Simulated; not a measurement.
**Ba on Pb(111): change of the work function**

Aim: the work function of Pb(111) at several coverages of Ba (fcc site), and the dipole that each adsorbate carries.

Method: plane-wave DFT, PBE, built-in PAW, in the first sound run; inputs show where later runs differ.

### 1. The starting structure

The cell holds 4 atoms: 4 Pb. Its edges and angles: a = 3.500 Å, b = 3.500 Å, c = 26.574 Å, α = 90.0°, β = 90.0°, γ = 60.0°. Vacuum lies along c.

### 2. The clean slab

The bare slab comes first, as the zero from which every change is counted. The two lowest layers are held at bulk places and the upper ones relax. The dipole correction removes the false field that a one-sided slab makes across the periodic vacuum, so each face gets a flat vacuum level of its own.

File input.yaml:

```yaml
crystal:
  lattice:
    - [3.5001785669, 0.0, 0.0]
    - [1.7500892834, 3.0312435567, 0.0]
    - [0.0, 0.0, 26.5736514975]
  atoms:
    - { symbol: Pb, position: [0.0, 0.0, 0.3386813438] }
    - { symbol: Pb, position: [0.3333333333, 0.3333333333, 0.4462271146] }
    - { symbol: Pb, position: [0.6666666667, 0.6666666667, 0.5537728854] }
    - { symbol: Pb, position: [0.0, 0.0, 0.6613186562] }
kpoints:
  mp_grid: { grid: [10, 10, 1] }
hamiltonian:
  xc: pbe
scf:
  occupations: { method: fermi_dirac, width: 0.1 }
  convergence: { dr2_threshold: 1.0e-08 }
efield:
  axis: 3
  dipole_correction: true
  ramp_position: 0.97
  ramp_width: 0.06
relax:
  f_tol: 0.02
  max_steps: 60
  constraints: [{ sites: [0, 1] }]
output:
  write_potential: true
  write_density: true
  volumetric_format: npy
```

The run is started by

```bash
dft run input.yaml --threads 4 --pin off --max-ram 12288MiB --backend cpu --events-out ev --progress --plain --runs-dir out
```

Numbers of over 12 decimals in the logs are rounded to 6 here.

Output:

```text
Engine: dft, x86_64-unknown-linux-gnu
Pseudopotentials: kind: paw
Pseudopotential: Pb, paw, valence charge 14, recommended cutoff 420 eV (normal), Pb.paw
Functional definition: PBE
  parameter kappa = 0.804
  parameter beta = 0.066725
  exchange = pbe_x(kappa = kappa, mu = beta*pi^2/3)
  correlation = pbe_c(beta = beta)
Crystal: 4 atoms, lattice volume = 281.944 Å³
Basis set: ecut = 420 eV, 5471 PW (Γ), exchange–correlation on 48×48×360 points (8 copies of the dense FFT grid, shifted against one another)
Bands: 34, of which v1, the nominal top of the filled ones, is band 28 counted from 1 (27 counted from 0)
Symmetry: 6 space group operations
k-points: 14 of 100 (time reversal used)
Non-local potential: Pb, projectors of the file, l = 0: 2, l = 1: 2, l = 2: 2, l = 3: 2
PAW form: soft (Blöchl's): semilocal exchange-correlation on the pseudo side does not see the compensation charge
PAW one-centre angular grid: Pb, 590 points (default); XC on 64 Gauss nodes
Initial density: superposition of atomic densities (neutral atoms: chi_scale 0, normalization atom), corrected by the library's trained network
Initial wavefunctions: pseudopotential atomic-orbital guess
Functional: x = pbe(κ = 0.804, μ = 0.219515), c = pbe(β = 0.066725)
SCF iter   1: F=—  HF=-47625.331061 eV  |F-HF|=—  |Δ(HF+E_count)|=         —  Δρ=8.70e-4  dr2=1.64e-2  ethr=1.77e-3  p=0.000 e·Å  D=1.29e-13 V/Å  ΔV_dip=-0.00 eV  dr2_dipole=1.42e-8  V_vac-E_F(+/−)=3.69/3.69 eV  ⟨swp⟩=8.6  Hψ=2271  notcnv=0
efield: sawtooth ramp at fractional position 0.9700 (set: `efield.ramp_position`, or a place that a band, a saddle search or an elastic batch's reference lends), width 0.0600; the density the first Hamiltonian is built on has a dipole p = 0.000 e·Å; the dipole correction subtracts the counter field D = 1.29e-13 V/Å, which shifts the + side's vacuum level by -0.00 eV against the − side's; the planar-averaged density in the ramp window peaks in size at 1.4e-5 e/Å³
preconditioner: auto → LDOS  [metal: Δε(μ)=0.119 eV  Ē_g=15.837 eV  σ=0.100 eV  W_gap=0.29  n_scr=22 (ndim 8)  ℏωp=16.5 eV  f_vac=0.523  D(μ)=2.04/eV (n_scr^D=8)  β→1.0]
SCF iter   2: F=—  HF=-47625.332289 eV  |F-HF|=—  |Δ(HF+E_count)|=   1.23e-3  Δρ=6.22e-4  dr2=3.26e-3  ethr=2.93e-5  p=0.000 e·Å  D=2.41e-5 V/Å  ΔV_dip=-0.00 eV  dr2_dipole=1.57e-8  V_vac-E_F(+/−)=3.71/3.71 eV  ⟨swp⟩=2.4  Hψ=1031  notcnv=0  defer=2
SCF iter   3: F=—  HF=-47625.331966 eV  |F-HF|=—  |Δ(HF+E_count)|=   3.22e-4  Δρ=3.15e-4  dr2=1.03e-3  ethr=5.82e-6  p=0.000 e·Å  D=4.07e-6 V/Å  ΔV_dip=-0.00 eV  dr2_dipole=1.70e-10  V_vac-E_F(+/−)=3.73/3.73 eV  ⟨swp⟩=2.0  Hψ=881  notcnv=0  defer=2
SCF iter   4: F=—  HF=-47625.331838 eV  |F-HF|=—  |Δ(HF+E_count)|=   1.28e-4  Δρ=9.47e-5  dr2=9.45e-5  ethr=1.84e-6  p=-0.000 e·Å  D=-1.26e-6 V/Å  ΔV_dip=0.00 eV  dr2_dipole=4.18e-11  V_vac-E_F(+/−)=3.73/3.73 eV  ⟨swp⟩=2.5  Hψ=868  notcnv=0  defer=2
SCF iter   5: F=—  HF=-47625.331819 eV  |F-HF|=—  |Δ(HF+E_count)|=   1.90e-5  Δρ=2.05e-5  dr2=3.50e-6  ethr=1.69e-7  p=-0.000 e·Å  D=-6.43e-7 V/Å  ΔV_dip=0.00 eV  dr2_dipole=9.58e-12  V_vac-E_F(+/−)=3.73/3.73 eV  ⟨swp⟩=2.6  Hψ=882  notcnv=0  defer=2
SCF iter   6: F=—  HF=-47625.331849 eV  |F-HF|=—  |Δ(HF+E_count)|=   2.97e-5  Δρ=3.00e-6  dr2=6.07e-8  ethr=6.25e-9  p=-0.000 e·Å  D=-2.74e-7 V/Å  ΔV_dip=0.00 eV  dr2_dipole=5.38e-13  V_vac-E_F(+/−)=3.73/3.73 eV  ⟨swp⟩=2.5  Hψ=900  notcnv=0  defer=2
SCF iter   7: F=-47625.331849 eV  HF=-47625.331849 eV  |F-HF|=3.30e-9  |Δ(HF+E_count)|=   1.62e-8  Δρ=1.16e-6  dr2=8.95e-9  ethr=1.79e-11  p=-0.000 e·Å  D=-2.14e-8 V/Å  ΔV_dip=0.00 eV  dr2_dipole=4.73e-13  V_vac-E_F(+/−)=3.73/3.73 eV  ⟨swp⟩=9.6  Hψ=3433  notcnv=0
SCF 1 converged in 7 iterations: F = -47625.331849 eV  dr2 = 8.95e-9
  greatest PAW one-centre occupation: 0.978 electrons in one spin orbital (limit 2), on the Pb atom at site 3 (counted from 0), in its partial waves of l = 2
relax step   1: F+E_penalty+E_count = -47625.33184911 eV  Δ(F+E_penalty+E_count) = +0.000e0 eV  max|allowed force component| = 2.121e-1 eV/Å  Δτ_max = 0.0000 Å  (7 SCF iters, accepted)
Initial density: handed on by an earlier stage of this run
Initial wavefunctions: those handed on with the density
iter 1 solved again at ethr=2.50e-5 eV; its pass at ethr=3.10e-3 eV (dr2=1.40e-2 eV) is discarded
SCF iter   1: F=—  HF=-47625.345136 eV  |F-HF|=—  |Δ(HF+E_count)|=         —  Δρ=1.02e-3  dr2=1.46e-2  ethr=2.50e-5  p=-0.000 e·Å  D=-2.14e-8 V/Å  ΔV_dip=0.00 eV  dr2_dipole=3.12e-3  V_vac-E_F(+/−)=3.74/3.74 eV  ⟨swp⟩=2.0  Hψ=1967  notcnv=0  defer=2
efield: sawtooth ramp at fractional position 0.9700 (set: `efield.ramp_position`, or a place that a band, a saddle search or an elastic batch's reference lends), width 0.0600; the density the first Hamiltonian is built on has a dipole p = -0.000 e·Å; the dipole correction subtracts the counter field D = -2.14e-8 V/Å, which shifts the + side's vacuum level by +0.00 eV against the − side's; the planar-averaged density in the ramp window peaks in size at 1.5e-7 e/Å³
preconditioner: auto → LDOS  [metal: Δε(μ)=0.103 eV  Ē_g=15.822 eV  σ=0.100 eV  W_gap=0.25  n_scr=22 (ndim 8)  ℏωp=16.5 eV  f_vac=0.520  D(μ)=2.01/eV (n_scr^D=8)  β→1.0]
SCF iter   2: F=—  HF=-47625.344262 eV  |F-HF|=—  |Δ(HF+E_count)|=   8.74e-4  Δρ=3.24e-4  dr2=6.60e-4  ethr=2.50e-5  p=-0.002 e·Å  D=-1.22e-3 V/Å  ΔV_dip=0.03 eV  dr2_dipole=3.41e-6  V_vac-E_F(+/−)=3.78/3.75 eV  ⟨swp⟩=1.7  Hψ=500  notcnv=0  defer=2
SCF iter   3: F=—  HF=-47625.344231 eV  |F-HF|=—  |Δ(HF+E_count)|=   3.08e-5  Δρ=2.00e-4  dr2=2.55e-4  ethr=1.18e-6  p=-0.000 e·Å  D=-1.01e-4 V/Å  ΔV_dip=0.00 eV  dr2_dipole=1.45e-7  V_vac-E_F(+/−)=3.74/3.74 eV  ⟨swp⟩=2.0  Hψ=884  notcnv=0  defer=2
SCF iter   4: F=—  HF=-47625.344185 eV  |F-HF|=—  |Δ(HF+E_count)|=   4.66e-5  Δρ=4.18e-5  dr2=9.73e-6  ethr=4.55e-7  p=-0.000 e·Å  D=-1.35e-4 V/Å  ΔV_dip=0.00 eV  dr2_dipole=3.46e-7  V_vac-E_F(+/−)=3.74/3.74 eV  ⟨swp⟩=2.9  Hψ=865  notcnv=0  defer=2
SCF iter   5: F=—  HF=-47625.344205 eV  |F-HF|=—  |Δ(HF+E_count)|=   2.07e-5  Δρ=1.18e-5  dr2=1.44e-6  ethr=1.74e-8  p=-0.000 e·Å  D=-1.40e-4 V/Å  ΔV_dip=0.00 eV  dr2_dipole=3.16e-7  V_vac-E_F(+/−)=3.74/3.74 eV  ⟨swp⟩=2.4  Hψ=876  notcnv=0  defer=2
SCF iter   6: F=—  HF=-47625.344206 eV  |F-HF|=—  |Δ(HF+E_count)|=   4.79e-8  Δρ=2.47e-6  dr2=2.52e-8  ethr=2.57e-9  p=-0.000 e·Å  D=-1.50e-4 V/Å  ΔV_dip=0.00 eV  dr2_dipole=4.82e-9  V_vac-E_F(+/−)=3.74/3.74 eV  ⟨swp⟩=2.8  Hψ=881  notcnv=0  defer=2
SCF iter   7: F=-47625.344206 eV  HF=-47625.344206 eV  |F-HF|=1.25e-9  |Δ(HF+E_count)|=   2.26e-8  Δρ=7.52e-7  dr2=1.85e-9  ethr=1.79e-11  p=-0.000 e·Å  D=-1.47e-4 V/Å  ΔV_dip=0.00 eV  dr2_dipole=4.18e-11  V_vac-E_F(+/−)=3.74/3.74 eV  ⟨swp⟩=9.2  Hψ=3219  notcnv=0
SCF 2 converged in 7 iterations: F = -47625.344206 eV  dr2 = 1.85e-9
  greatest PAW one-centre occupation: 0.978 electrons in one spin orbital (limit 2), on the Pb atom at site 0 (counted from 0), in its partial waves of l = 2
relax step   2: F+E_penalty+E_count = -47625.34420552 eV  Δ(F+E_penalty+E_count) = -1.236e-2 eV  max|allowed force component| = 4.831e-2 eV/Å  Δτ_max = 0.1179 Å  (7 SCF iters, accepted)
SCF iter   1: F=—  HF=-47625.344911 eV  |F-HF|=—  |Δ(HF+E_count)|=         —  Δρ=2.70e-4  dr2=1.17e-3  ethr=1.70e-5  p=-0.000 e·Å  D=-1.47e-4 V/Å  ΔV_dip=0.00 eV  dr2_dipole=2.49e-4  V_vac-E_F(+/−)=3.75/3.74 eV  ⟨swp⟩=4.1  Hψ=1311  notcnv=0  defer=6
efield: sawtooth ramp at fractional position 0.9700 (set: `efield.ramp_position`, or a place that a band, a saddle search or an elastic batch's reference lends), width 0.0600; the density the first Hamiltonian is built on has a dipole p = -0.000 e·Å; the dipole correction subtracts the counter field D = -1.47e-4 V/Å, which shifts the + side's vacuum level by +0.00 eV against the − side's; the planar-averaged density in the ramp window peaks in size at 2.6e-7 e/Å³
preconditioner: auto → LDOS  [metal: Δε(μ)=0.098 eV  Ē_g=15.823 eV  σ=0.100 eV  W_gap=0.23  n_scr=22 (ndim 8)  ℏωp=16.5 eV  f_vac=0.520  D(μ)=2.02/eV (n_scr^D=8)  β→1.0]
SCF iter   2: F=—  HF=-47625.344828 eV  |F-HF|=—  |Δ(HF+E_count)|=   8.28e-5  Δρ=8.11e-5  dr2=6.01e-5  ethr=2.09e-6  p=-0.001 e·Å  D=-4.39e-4 V/Å  ΔV_dip=0.01 eV  dr2_dipole=4.56e-6  V_vac-E_F(+/−)=3.76/3.75 eV  ⟨swp⟩=1.1  Hψ=589  notcnv=0  defer=6
SCF iter   3: F=—  HF=-47625.344819 eV  |F-HF|=—  |Δ(HF+E_count)|=   8.88e-6  Δρ=5.07e-5  dr2=1.84e-5  ethr=1.07e-7  p=-0.000 e·Å  D=-2.84e-4 V/Å  ΔV_dip=0.01 eV  dr2_dipole=5.72e-7  V_vac-E_F(+/−)=3.75/3.74 eV  ⟨swp⟩=2.1  Hψ=867  notcnv=0  defer=6
SCF iter   4: F=—  HF=-47625.344814 eV  |F-HF|=—  |Δ(HF+E_count)|=   4.78e-6  Δρ=9.04e-6  dr2=4.56e-7  ethr=3.29e-8  p=-0.000 e·Å  D=-2.68e-4 V/Å  ΔV_dip=0.01 eV  dr2_dipole=4.75e-9  V_vac-E_F(+/−)=3.75/3.74 eV  ⟨swp⟩=2.9  Hψ=901  notcnv=0  defer=6
SCF iter   5: F=—  HF=-47625.344845 eV  |F-HF|=—  |Δ(HF+E_count)|=   3.10e-5  Δρ=2.92e-6  dr2=1.04e-7  ethr=8.15e-10  p=-0.000 e·Å  D=-2.61e-4 V/Å  ΔV_dip=0.01 eV  dr2_dipole=2.93e-9  V_vac-E_F(+/−)=3.75/3.74 eV  ⟨swp⟩=2.4  Hψ=868  notcnv=0  defer=6
SCF iter   6: F=-47625.344845 eV  HF=-47625.344845 eV  |F-HF|=4.89e-9  |Δ(HF+E_count)|=   1.06e-8  Δρ=7.92e-7  dr2=5.74e-9  ethr=1.79e-11  p=-0.000 e·Å  D=-2.62e-4 V/Å  ΔV_dip=0.01 eV  dr2_dipole=2.50e-9  V_vac-E_F(+/−)=3.75/3.74 eV  ⟨swp⟩=7.4  Hψ=3440  notcnv=0
SCF 3 converged in 6 iterations: F = -47625.344845 eV  dr2 = 5.74e-9
relax step   3: F+E_penalty+E_count = -47625.34484536 eV  Δ(F+E_penalty+E_count) = -6.398e-4 eV  max|allowed force component| = 2.338e-3 eV/Å  Δτ_max = 0.0337 Å  (6 SCF iters, accepted)
NSCF: frozen V_eff on 14 k-points
the band table was solved once a step of the walk had ended and its energy, with any forces and stress, was formed, with the checks that follow a solve (2392 applications of the Hamiltonian). They found nothing against the state; the energy, forces and stress were not computed again (output.eigenvalues in the input reference)
SCF converged after 6 iterations
Free energy (F): -47625.344845 eV
Harris-Foulkes:  -47625.344845 eV  (|F-HF|=4.89e-9)
Internal energy: -47625.277923 eV  (E = F + TS)
E sigma→0 (E₀):  -47625.311384 eV
Entropy (-TS):   -0.066922 eV (-16.731 meV/atom)
Fermi energy:    2.587128 eV
Dipole field:    D = -0.000205 V/Å  (p = -0.000320 e·Å, saw-weighted, corrected)
Work function:   Φ+ = 3.7480 eV   Φ− = 3.7425 eV
Levels:          The Fermi level and band energies are counted from a zero that moves with the ramp; work functions are not
--- Per-component energies (eV) ---
  E_band       = -612.771679
  E_kinetic    = 1153.761526
  E_local      = -42978.287110  (includes V_loc(G=0)·N_el)
  E_nonlocal   = 1398.045627
  E_hartree    = 20840.285055
  E_xc         = -881.871544
  E_vxc        = -528.228469  (∫ρ·V_xc dr)
  E_paw        = -41622.020396  (= ΣΔE_a)
  E_vpaw       = -1338.634687  (= ΣTr[D̂ρ^β])
  E_aug_tail   = 0.000190  (compensation charges beyond the density's cutoff)
  E_efield     = 0.000000  (sawtooth field / dipole correction)
  E_vefield    = 0.000748  (∫n·V_field dr)
  E_ewald      = 14464.808730
  E_smearing   = -0.066922  (= −TS)
  E_closure    = -0.000000  (closes the sum)
  Σ components = -47625.344845   (vs F -47625.344845, Δ=0.00e0)
--- Forces (eV/Å), atoms counted from 1 ---
  atom   1  Pb     0.00000000     0.00000000     0.05936290
  atom   2  Pb    -0.00000000    -0.00000000    -0.05972106
  atom   3  Pb     0.00000000     0.00000000    -0.00197809
  atom   4  Pb    -0.00000000    -0.00000000     0.00233787
  max |Σ_I F_I| component: 1.61e-6 eV/Å
--- Band table (eV; the first three rows and the last of 14) ---
  k-point 0: bands = [... 24 lower, -0.8127, 0.9855, 3.4973, 5.4484, 6.0932, 6.9429, 7.0331, 8.4707, ... 2 higher]
  k-point 1: bands = [... 24 lower, -0.6240, 1.1464, 3.6061, 5.5626, 6.2350, 6.7214, 6.9377, 7.1555, ... 2 higher]
  k-point 2: bands = [... 24 lower, -0.0786, 1.5782, 3.5012, 4.2729, 4.6354, 5.4527, 5.9466, 6.4260, ... 2 higher]
  k-point 13: bands = [... 24 lower, 0.2061, 0.2748, 0.7641, 1.1084, 1.1951, 1.8852, 2.5053, 2.8581, ... 2 higher]
--- Relaxed structure (3 steps of the walk, 3 accepted, 0 SCFs on fresh bases) ---
  F+E_penalty+E_count = -47625.34484536 eV   max|allowed force component| = 2.338e-3 eV/Å
  atoms:
    - { symbol: Pb, position: [0.0, 0.0, 0.3386813438] }
    - { symbol: Pb, position: [0.333333, 0.333333, 0.4462271146] }
    - { symbol: Pb, position: [0.666667, 0.666667, 0.559476] }
    - { symbol: Pb, position: [0, 0, 0.665402] }
```

Run time: 13 s. Hardware: 4 threads of Intel Xeon Platinum 8124M at 3.00GHz (Skylake/Cascade Lake), shared host; peak memory 0.66 GiB.

The steps of the relaxation:

| step | energy less that of the first step (eV) | largest force component (eV/Å) |
| --- | --- | --- |
| 1 | 0.0000 | 0.2121 |
| 2 | -0.0124 | 0.0483 |
| 3 | -0.0130 | 0.0023 |

Forces are held to the 6 operations that the run works with; a distortion that breaks them can't arise in this run.

The atoms that moved most (Å):

| atom | dx | dy | dz | length |
| --- | --- | --- | --- | --- |
| Pb3 | 0.000 | 0.000 | 0.152 | 0.152 |
| Pb4 | 0.000 | 0.000 | 0.109 | 0.109 |

The relaxed structure:

```xyz
4
Lattice="3.5002 0.0000 0.0000 1.7501 3.0312 0.0000 0.0000 0.0000 26.5737" Properties=species:S:1:pos:R:3
Pb    0.0000    0.0000    9.0000
Pb    1.7501    1.0104   11.8579
Pb    3.5002    2.0208   14.8673
Pb    0.0000    0.0000   17.6822
```

This step gave:

```yaml
energy_at_zero_smearing: -47625.3114 eV
work_function_upper_face: 3.748 eV
dipole_along_the_normal: -3.20e-4 e·Å
```

Running mean over 2.858 Å of the planar mean; the ramp of the sawtooth is left out. Table of electron's electrostatic potential energy less the Fermi level by z:

| z (Å) | electron's electrostatic potential energy less the Fermi level (eV) |
| --- | --- |
| 4 | 3.74 |
| 5 | 3.73 |
| 6 | 3.59 |
| 7 | 1.92 |
| 8 | -3.19 |
| 9 | -5.37 |
| 10 | -5.47 |
| 11 | -5.49 |
| 12 | -5.42 |
| 13 | -4.76 |
| 14 | -4.95 |
| 15 | -5.49 |
| 16 | -5.71 |
| 17 | -5.60 |
| 18 | -5.16 |
| 19 | -1.54 |
| 20 | 2.93 |
| 21 | 3.68 |
| 22 | 3.74 |
| 23 | 3.75 |

The relaxation took 3 steps and lowered the energy by 0.013 eV; the largest force on the free atoms ends at 0.0023 eV/Å.

The work function of the upper face is 3.75 eV.

[end of part 1 of 6]

[Logs are printed without paths, hosts, clocks, repeated set-up lines and the standing remarks that a program may print on its own settings, such as how far it seeks lower states.]

[Hosts, paths, dates, database ids (printed as entryN), source tags and the programs' standing remarks are cut or masked in the printed files.]

[Maps of the electrostatic potential energy from the program leave out the sawtooth potential of an applied field or a dipole correction, so their vacuum need not be flat; planar profiles and work functions include it.]
